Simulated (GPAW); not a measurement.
## Zr2CCl2 MXene monolayer in an electric field

Aim: the dipole that a field along the normal induces in Zr2CCl2 MXene monolayer.

Method: GPAW, PAW setups; layer in a repeated cell with vacuum, relaxation of atoms and in-plane cell, in the first sound run; inputs show where later runs differ, in GPAW 26.7.0.

**1. The structure**

The cell holds 5 atoms: 2 Cl, 2 Zr and 1 C. Its edges and angles: a = 3.289 Å, b = 3.289 Å, c = 22.133 Å, α = 90.0°, β = 90.0°, γ = 120.0°. Vacuum lies along c.

Coordinates:

```cif
data_structure
_symmetry_space_group_name_H-M 'P 1'
_symmetry_Int_Tables_number 1
_cell_length_a 3.2890
_cell_length_b 3.2890
_cell_length_c 22.1328
_cell_angle_alpha 90.000
_cell_angle_beta 90.000
_cell_angle_gamma 120.000
_cell_volume 207.35
loop_
_atom_site_label
_atom_site_type_symbol
_atom_site_fract_x
_atom_site_fract_y
_atom_site_fract_z
_atom_site_occupancy
Cl1 Cl 0.33333 0.66667 0.36145 1
Zr2 Zr 0.66667 0.33333 0.44137 1
C3 C 0.00000 0.00000 0.50000 1
Zr4 Zr 0.33333 0.66667 0.55864 1
Cl5 Cl 0.66667 0.33333 0.63855 1
```

**2. Relaxing the atoms**

Forces are removed first; all later runs use this geometry.

Input file run.py:

```python
import json
import numpy as np
from ase import Atoms
from ase.filters import FrechetCellFilter
from ase.optimize import BFGS
from gpaw import GPAW, PW

slab = Atoms(
    ['Cl', 'Zr', 'C', 'Zr', 'Cl'],
    positions=[
        [-0.00000, 1.89891, 8.00000],
        [1.64450, 0.94945, 9.76867],
        [0.00000, 0.00000, 11.06642],
        [-0.00000, 1.89891, 12.36417],
        [1.64450, 0.94945, 14.13284]],
    cell=[[3.289, 0.0, 0.0], [-1.6445, 2.84836, 0.0], [0.0, 0.0, 22.1328]],
    pbc=[True, True, True])

slab.calc = GPAW(mode=PW(600), xc='PBE', kpts={'size': (12, 12, 1), 'gamma': True},
                 occupations={'name': 'fermi-dirac', 'width': 0.05}, nbands='160%',
                 convergence={'density': 1e-05}, maxiter=200,
                 symmetry={'tolerance': 1e-3}, txt='slab.txt')
result = {}
# The in-plane cell is free; stress needs a cell that repeats along all three vectors
path = []
opt = BFGS(FrechetCellFilter(slab, mask=[1, 1, 0, 0, 0, 1]), maxstep=0.2)
opt.attach(lambda: path.append((slab.get_potential_energy(), slab.positions.tolist(), slab.get_forces().tolist())))
result['relaxed'] = bool(opt.run(fmax=0.02, steps=45))
result['path'] = path
result['cell'] = slab.cell.tolist()
print('in-plane lattice', slab.cell.cellpar().round(4)[[0, 1, 5]])
energy = slab.get_potential_energy()
fermi = slab.calc.get_fermi_level()
v = slab.calc.get_electrostatic_potential().mean((0, 1)) - fermi
n = slab.calc.get_pseudo_density().mean((0, 1))
L = slab.cell[2, 2]
z = np.arange(len(v)) * L / len(v)
low, high = slab.positions[:, 2].min(), slab.positions[:, 2].max()
below, above = np.interp([low - 5.8, high + 5.8], z, v)
slopes = [np.interp(x, z, np.gradient(v, z)) for x in (low - 5.8, high + 5.8)]
eps = np.array([[slab.calc.get_eigenvalues(k, s) for k in range(len(slab.calc.get_ibz_k_points()))]
                for s in range(slab.calc.get_number_of_spins())]) - fermi
top, bottom = eps[eps < 0].max(), eps[eps > 0].min()
dipole = slab.get_dipole_moment()[2]
print(f'energy {energy:.4f} eV, Fermi level {fermi:.4f} eV, dipole {dipole:.5f} e A')
print(f'potential 5.8 A off the faces, from the Fermi level: lower {below:.4f} eV, upper {above:.4f} eV')
print(f'slope of the potential there: lower {slopes[0]:.5f}, upper {slopes[1]:.5f} eV/A')
print(f'nearest levels on the mesh: {top:.4f} and {bottom:.4f} eV')
print('magnetic moment', round(slab.get_magnetic_moment(), 3))
result.update(energy=energy, fermi=fermi, dipole=dipole, below=below, above=above, slopes=slopes, edges=[top, bottom],
              z=z.tolist(), v=v.tolist(), n=n.tolist(), positions=slab.positions.tolist(),
              forces=slab.get_forces(apply_constraint=False).tolist(), moments=slab.get_magnetic_moments().tolist())
json.dump(result, open('result.json', 'w'))
```

Launch:

```bash
> OMP_NUM_THREADS=1 OPENBLAS_NUM_THREADS=1 python run.py
```

Log:

```text
Step          Energy          fmax
BFGS:    0      -34.952311        1.518724
BFGS:    1      -35.043057        0.952537
BFGS:    2      -35.152131        0.771498
BFGS:    3      -35.188856        0.576336
BFGS:    4      -35.223363        0.570472
BFGS:    5      -35.267863        0.485508
BFGS:    6      -35.279834        0.359982
BFGS:    7      -35.287694        0.282609
BFGS:    8      -35.296026        0.366064
BFGS:    9      -35.303223        0.260479
BFGS:   10      -35.305563        0.072040
BFGS:   11      -35.305740        0.005920
in-plane lattice [  3.4353   3.4353 120.    ]
energy -35.3012 eV, Fermi level 0.7343 eV, dipole 0.00070 e A
potential 5.8 A off the faces, from the Fermi level: lower 4.3246 eV, upper 4.3222 eV
slope of the potential there: lower 0.00053, upper 0.00054 eV/A
nearest levels on the mesh: -0.1563 and 0.0154 eV
magnetic moment 0.0
```

It took 15 min on 1 thread of Arm Neoverse V1, shared host; peak memory 0.48 GiB.

This step gave:

| Item | Value |
| --- | --- |
| dipole along the normal | 7.04e-4 e·Å |
| levels nearest the Fermi level on the mesh | -0.1563, 0.01535 eV from the Fermi level |

The electrostatic potential energy of an electron (without an applied field's), less the Fermi level, planar mean oscillates, so the rows of the table below give means over windows of 1.76 Å about each position, cut where the curve ends. Its maxima inside the range that stand out by 2 % of the span (Å: eV): 8.9: -3.88, 10.6: -7.72, 11.5: -7.72, 13.3: -3.89. Its minima: 8.1: -16.6, 9.8: -19.9, 11.1: -10.7, 12.3: -19.9, 14.1: -16.6.

Electrostatic potential energy of an electron (without an applied field's), less the Fermi level, planar mean against z; means over each step:

```
z (Å)  electrostatic potential energy of an electron (without an applied field's), less the Fermi level, planar mean (eV)
 0.88                                                                                                                4.32
 2.64                                                                                                                4.32
 4.40                                                                                                                4.33
 6.16                                                                                                                4.12
 7.92                                                                                                               -6.82
 9.68                                                                                                               -12.3
11.44                                                                                                               -11.4
13.20                                                                                                               -10.3
14.96                                                                                                              -0.944
16.72                                                                                                                4.30
18.48                                                                                                                4.32
20.24                                                                                                                4.32
22.00                                                                                                                4.32
```

The pseudo valence density, planar mean oscillates, so the rows of the table below give means over windows of 1.41 Å about each position, cut where the curve ends. Its maxima inside the range that stand out by 2 % of the span (Å: e/Å³): 8.4: 0.488, 9.8: 1.06, 12.3: 1.06, 13.7: 0.488. Its minima: 9.0: 0.295, 11.1: 0.496, 13.2: 0.295.

The pseudo valence density, planar mean by z; means over each step:

```
z (Å)  pseudo valence density, planar mean (e/Å³)
 3.52                                      1.6e-6
 4.93                                      1.5e-4
 6.34                                      0.0184
 7.75                                       0.358
 9.16                                       0.522
10.57                                       0.634
11.98                                       0.739
13.39                                       0.408
14.80                                       0.231
16.21                                     0.00424
17.62                                      3.7e-5
```

The relaxation lowered the energy of the cell by 0.356 eV (energies extrapolated to zero smearing; the optimiser's log prints free energies). The largest force left on a free atom is 0.0059 eV/Å.

**3. The slab's potential**

The work function is the vacuum plateau of the electrostatic potential less the Fermi level; a dipole layer lets the two faces have plateaus of their own.

This step: GPAW, PAW setups; slab in vacuum (GPAW 26.7.0).

The cell differs from the one that the last finished run ended in (c 22.133 → 21.968 Å).

run.py: that of step 2 with these lines changed.

```diff
@@ -3,4 +3,2 @@
 from ase import Atoms
-from ase.filters import FrechetCellFilter
-from ase.optimize import BFGS
 from gpaw import GPAW, PW
@@ -10,23 +8,16 @@
     positions=[
-        [-0.00000, 1.89891, 8.00000],
-        [1.64450, 0.94945, 9.76867],
-        [0.00000, 0.00000, 11.06642],
-        [-0.00000, 1.89891, 12.36417],
-        [1.64450, 0.94945, 14.13284]],
-    cell=[[3.289, 0.0, 0.0], [-1.6445, 2.84836, 0.0], [0.0, 0.0, 22.1328]],
-    pbc=[True, True, True])
+        [-0.00000, 1.98339, 8.00000],
+        [1.71766, 0.99169, 9.78917],
+        [0.00000, 0.00000, 10.98407],
+        [-0.00000, 1.98339, 12.17897],
+        [1.71766, 0.99169, 13.96814]],
+    cell=[[3.43532, -0.0, 0.0], [-1.71766, 2.97508, 0.0], [0.0, 0.0, 21.9681]],
+    pbc=[True, True, False])
 
-slab.calc = GPAW(mode=PW(600), xc='PBE', kpts={'size': (12, 12, 1), 'gamma': True},
+slab.calc = GPAW(mode=PW(500), xc='PBE', kpts={'size': (12, 12, 1), 'gamma': True},
                  occupations={'name': 'fermi-dirac', 'width': 0.05}, nbands='160%',
                  convergence={'density': 1e-05}, maxiter=200,
+                 poissonsolver={'dipolelayer': 'xy'},
                  symmetry={'tolerance': 1e-3}, txt='slab.txt')
 result = {}
-# The in-plane cell is free; stress needs a cell that repeats along all three vectors
-path = []
-opt = BFGS(FrechetCellFilter(slab, mask=[1, 1, 0, 0, 0, 1]), maxstep=0.2)
-opt.attach(lambda: path.append((slab.get_potential_energy(), slab.positions.tolist(), slab.get_forces().tolist())))
-result['relaxed'] = bool(opt.run(fmax=0.02, steps=45))
-result['path'] = path
-result['cell'] = slab.cell.tolist()
-print('in-plane lattice', slab.cell.cellpar().round(4)[[0, 1, 5]])
 energy = slab.get_potential_energy()
```

Log:

```text
energy -35.2511 eV, Fermi level 0.7712 eV, dipole 0.00070 e A
potential 5.8 A off the faces, from the Fermi level: lower 4.3307 eV, upper 4.3188 eV
slope of the potential there: lower -0.00005, upper 0.00006 eV/A
nearest levels on the mesh: -0.1562 and 0.0152 eV
magnetic moment 0.0
```

Wall time 79 s (1 thread); peak memory 0.28 GiB.

This step gave:

- dipole along the normal: 7.00e-4 e·Å
- levels nearest the Fermi level on the mesh: -0.1562, 0.01524 eV from the Fermi level
- upper work function: 4.319 eV
- lower work function: 4.331 eV

The electrostatic potential energy of an electron (without an applied field's), less the Fermi level, planar mean by z:

```
z (Å)  electrostatic potential energy of an electron (without an applied field's), less the Fermi level, planar mean (eV)
  0.0                                                                                                                4.32
  0.5                                                                                                                4.33
  1.0                                                                                                                4.33
  1.5                                                                                                                4.33
  2.0                                                                                                                4.33
  2.5                                                                                                                4.33
  3.0                                                                                                                4.33
  3.5                                                                                                                4.33
  4.0                                                                                                                4.33
  4.5                                                                                                                4.33
  5.0                                                                                                                4.33
  5.5                                                                                                                4.32
  6.0                                                                                                                4.28
  6.5                                                                                                                4.07
  7.0                                                                                                                2.86
  7.5                                                                                                               -3.45
  8.0                                                                                                               -16.4
  8.5                                                                                                               -6.00
  9.0                                                                                                               -5.47
  9.5                                                                                                               -16.2
 10.0                                                                                                               -17.6
 10.5                                                                                                               -8.02
 11.0                                                                                                               -10.6
 11.5                                                                                                               -8.29
 12.0                                                                                                               -18.2
 12.5                                                                                                               -15.4
 13.0                                                                                                               -5.06
 13.5                                                                                                               -6.63
 14.0                                                                                                               -16.4
 14.5                                                                                                               -2.76
 15.0                                                                                                                3.01
 15.5                                                                                                                4.08
 16.0                                                                                                                4.27
 16.5                                                                                                                4.31
 17.0                                                                                                                4.32
 17.5                                                                                                                4.32
 18.0                                                                                                                4.32
 18.5                                                                                                                4.32
 19.0                                                                                                                4.32
 19.5                                                                                                                4.32
 20.0                                                                                                                4.32
 20.5                                                                                                                4.32
 21.0                                                                                                                4.32
 21.5                                                                                                                4.32
```

The pseudo valence density, planar mean oscillates, so the rows of the table below give means over windows of 1.65 Å about each position, cut where the curve ends. Its maxima inside the range that stand out by 2 % of the span (Å: e/Å³): 8.2: 0.491, 9.9: 1.04, 12.1: 1.04, 13.7: 0.491. Its minima: 9.0: 0.296, 11.0: 0.496, 13.0: 0.296.

Pseudo valence density, planar mean against z; means over each step:

z (Å), pseudo valence density, planar mean (e/Å³) and a bar:
```
     4.12       0.00 
     5.77       0.00 
     7.42       0.28 #############
     9.07       0.55 #########################
    10.72       0.58 ###########################
    12.37       0.66 ##############################
    14.02       0.39 ##################
    15.67       0.03 #
    17.32       0.00
```

The potential is flat to 5.7e-5 eV/Å where it is read, so the vacuum is wide enough.

[end of part 1 of 3]

[Logs are printed without paths, hosts, clocks, repeated set-up lines and the standing remarks that a program may print on its own settings, such as how far it seeks lower states.]

[Hosts, paths, dates, database ids (printed as entryN), source tags and the programs' standing remarks are cut or masked in the printed files.]
